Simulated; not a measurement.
# Simulated STM of W(110)-(2x1)-F, longbridge site, part 3 of 3

Wanted: filled- and empty-state images of W(110)-(2x1)-F, longbridge site.

Plane-wave DFT, PBE-D3(BJ), built-in PAW (the session's first sound run).

So far. Step 2 (Relaxation): The work function of the upper face is 5.00 eV. Step 3 (Band densities for the images): Over the biases and setpoints the corrugation runs from 0.021 to 0.38 Å.

**4. The same run with other settings**

Level of this step: plane-wave DFT, PBE-D3(BJ), built-in PAW; Tersoff-Hamann images.

A run with a changed input: it repeats the earlier run that gave the images with kpoints.mp_grid.grid from [12, 24, 1] to [3, 6, 1]; its output block differs too.

Input file input.yaml:

```yaml
crystal:
  lattice:
    - [5.4732805519, 0.0, 0.0]
    - [0.9122134253, 2.5801291957, 0.0]
    - [0.0, 0.0, 25.2818348288]
  atoms:
    - { symbol: W, position: [0.0, 0.0, 0.336209775] }
    - { symbol: W, position: [0.5, 0.0, 0.336209775] }
    - { symbol: W, position: [0.25, 0.5, 0.4245917079] }
    - { symbol: W, position: [0.75, 0.5, 0.4245917079] }
    - { symbol: W, position: [0.0, 0.0, 0.5140177938] }
    - { symbol: W, position: [0.5, 0.0, 0.5126635339] }
    - { symbol: W, position: [0.2630543227, 0.5210078985, 0.6002001035] }
    - { symbol: W, position: [0.7369456773, 0.4789921015, 0.6002001035] }
    - { symbol: F, position: [0.0, 0.0, 0.6616640358] }
kpoints:
  mp_grid: { grid: [3, 6, 1] }
hamiltonian:
  xc: pbe
  dispersion: d3bj
scf:
  occupations: { method: fermi_dirac, width: 0.05 }
  convergence: { dr2_threshold: 1.0e-09 }
  n_extra_bands: 20
efield:
  axis: 3
  dipole_correction: true
  ramp_position: 0.97
  ramp_width: 0.06
output:
  band_densities: [{ e_range: [-0.7, 0] }, { e_range: [0, 0.7] }]
  write_potential: true
  write_density: true
  volumetric_format: npy
basis:
  ecutwfc: "600 eV"
```

Started as:

```sh
dft run input.yaml --threads 4 --pin off --max-ram 6144MiB --backend cpu --events-out ev --progress --plain --runs-dir out
```

Numbers of over 12 decimals in the logs are rounded to 6 here.

Output:

```text
[...]
Crystal: 9 atoms, lattice volume = 357.024 Å³
Basis set: ecut = 600 eV, 11985 PW (Γ)
Bands: 80, of which v1, the nominal top of the filled ones, is band 60 counted from 1 (59 counted from 0)
Symmetry: 2 space group operations
[...]
k-points: 10 of 18
[...]
SCF iter   1: F=—  HF=-83885.950726 eV  |F-HF|=—  |Δ(HF+E_count)|=         —  Δρ=7.99e-3  dr2=2.30e0  ethr=1.77e-3  p=-0.023 e·Å  D=-1.14e-2 V/Å  ΔV_dip=0.29 eV  dr2_dipole=8.79e-2  V_vac-E_F(+/−)=5.25/4.96 eV  ⟨swp⟩=8.5  Hψ=3818  notcnv=0  defer=28
[...]
SCF iter  11: F=-83885.843818 eV  HF=-83885.843818 eV  |F-HF|=2.62e-10  |Δ(HF+E_count)|=   2.24e-9  Δρ=2.39e-7  dr2=3.68e-10  ethr=1.00e-12  p=-0.005 e·Å  D=-2.38e-3 V/Å  ΔV_dip=0.06 eV  dr2_dipole=5.83e-13  V_vac-E_F(+/−)=4.99/4.93 eV  ⟨swp⟩=14.3  Hψ=3018  notcnv=0
SCF 1 converged in 11 iterations: F = -83885.843818 eV  dr2 = 3.68e-10
[...]
WARN: The output density's exchange-correlation potential varies sharply where the density is thin. Do not read a vacuum level from v_tot or v_xc, or from such a field of the output density. On a cell that repeats whose density bears no net charge and no dipole along the vacuum's axis use v_es (v_loc + v_h of the components); under efield.dipole_correction with no amplitude use v_es + v_field, which holds any externa [...]
SCF converged after 11 iterations
Free energy (F): -83885.843818 eV
[...]
Internal energy: -83885.778398 eV  (E = F + TS)
E sigma→0 (E₀):  -83885.811108 eV
Entropy (-TS):   -0.065420 eV (-7.269 meV/atom)
Fermi energy:    5.218681 eV
Dipole field:    D = -0.002378 V/Å  (p = -0.004692 e·Å, saw-weighted, corrected)
Work function:   Φ+ = 4.9883 eV   Φ− = 4.9282 eV
[...]
--- Band table (eV; the first three rows and the last of 10) ---
  k-point 0: bands = [... 56 lower, 3.9583, 4.4523, 4.9988, 5.7738, 5.9738, 6.0246, 6.6475, 6.9284, ... 16 higher]
  k-point 1: bands = [... 56 lower, 3.8551, 4.2356, 4.3136, 4.7440, 5.1749, 5.5601, 5.7424, 6.3067, ... 16 higher]
  k-point 2: bands = [... 56 lower, 4.4215, 5.2480, 5.4704, 5.7502, 6.2209, 6.6618, 6.6873, 6.7812, ... 16 higher]
  k-point 9: bands = [... 56 lower, 3.6478, 3.6750, 3.7827, 4.8570, 5.1923, 5.5348, 5.6434, 5.8875, ... 16 higher]
--- Band densities, each state counted as filled ---
  window                                       electrons  max residual (eV)  cut levels
  e_range: [-0.7, 0]                            3.000000             4.8e-6           0
  e_range: [0, 0.7]                             4.888889             2.2e-4           0
```

Run time: 8.1 s. Hardware: 4 threads of Intel Xeon 6975P-C (Granite Rapids), shared host; peak memory 1.5 GiB.

```tsv
quantity	this run	earlier run	difference
work function, upper face (eV)	4.988	5.002	-0.014
work function, lower face (eV)	4.928	4.923	0.0047
dipole along the normal (e·Å)	-0.004692	-0.006164	0.0015
decay constant at -0.7 V (Å⁻¹)	1.255	1.275	-0.020
corrugation at -0.7 V, setpoint from 2.5 Å (Å)	0.2979	0.2784	0.019
decay constant at +0.7 V (Å⁻¹)	1.177	1.204	-0.026
corrugation at +0.7 V, setpoint from 2.5 Å (Å)	0.2185	0.2327	-0.014
```

What moves beyond 0.01 in its unit (for the dipole 0.5 % and 5e-5 e·Å, for corrugations under 0.1 Å a tenth of their size): dipole along the normal (+0.00147 e·Å), decay constant at +0.7 V (-0.0265 Å⁻¹), decay constant at -0.7 V (-0.0196 Å⁻¹), corrugation at -0.7 V, setpoint from 2.5 Å (+0.0195 Å) and corrugation at +0.7 V, setpoint from 2.5 Å (-0.0142 Å), among others.

The change shows in the results, which are not taken further.

**5. Summary of results**

* work function: 5.00 eV
* filled states, sample bias -0.2 V, setpoint the mean density at 2.5 Å: corrugation 0.38 Å, highest over F
* filled states, sample bias -0.2 V, setpoint the mean density at 4 Å: corrugation 0.10 Å, highest over F
* filled states, sample bias -0.7 V, setpoint the mean density at 2.5 Å: corrugation 0.28 Å, highest 1.2 Å off the nearest upper atom (W)
* filled states, sample bias -0.7 V, setpoint the mean density at 4 Å: corrugation 0.17 Å, highest 1.3 Å off the nearest upper atom (W)
* filled states, sample bias -1.5 V, setpoint the mean density at 2.5 Å: corrugation 0.29 Å, highest 1.2 Å off the nearest upper atom (W)
* filled states, sample bias -1.5 V, setpoint the mean density at 4 Å: corrugation 0.19 Å, highest 1.3 Å off the nearest upper atom (W)
* empty states, sample bias +0.2 V, setpoint the mean density at 2.5 Å: corrugation 0.38 Å, highest over F
* empty states, sample bias +0.2 V, setpoint the mean density at 4 Å: corrugation 0.11 Å, highest over F
* empty states, sample bias +0.7 V, setpoint the mean density at 2.5 Å: corrugation 0.23 Å, highest over F
* empty states, sample bias +0.7 V, setpoint the mean density at 4 Å: corrugation 0.069 Å, highest 1.6 Å off the nearest upper atom (W)
* empty states, sample bias +1.5 V, setpoint the mean density at 2.5 Å: corrugation 0.12 Å, highest over F
* empty states, sample bias +1.5 V, setpoint the mean density at 4 Å: corrugation 0.021 Å, highest over F

What this shows: The bright spots lie over F or, by bias and height, over a site between the upper atoms in the filled states and over F or, by bias and height, over a site between the upper atoms in the empty states, with corrugations from 0.021 to 0.38 Å. Between 3 and 5 Å the density falls as exp(−2κz) with κ from 1.11 to 1.30 Å⁻¹, so the current drops by a factor of 9.2 to 13 per ångström. The Tersoff-Hamann model takes an s-wave tip and leaves out forces between tip and sample. Images nearer than 3 Å are at the edge of what it can describe. The in-plane cell was held at the value typed in, not relaxed. Spin-orbit coupling is left out, which matters for the bands of elements this heavy.

[Logs are printed without paths, hosts, clocks, repeated set-up lines and the standing remarks that a program may print on its own settings, such as how far it seeks lower states.]

[Hosts, paths, dates, database ids (printed as entryN), source tags and the programs' standing remarks are cut or masked in the printed files.]
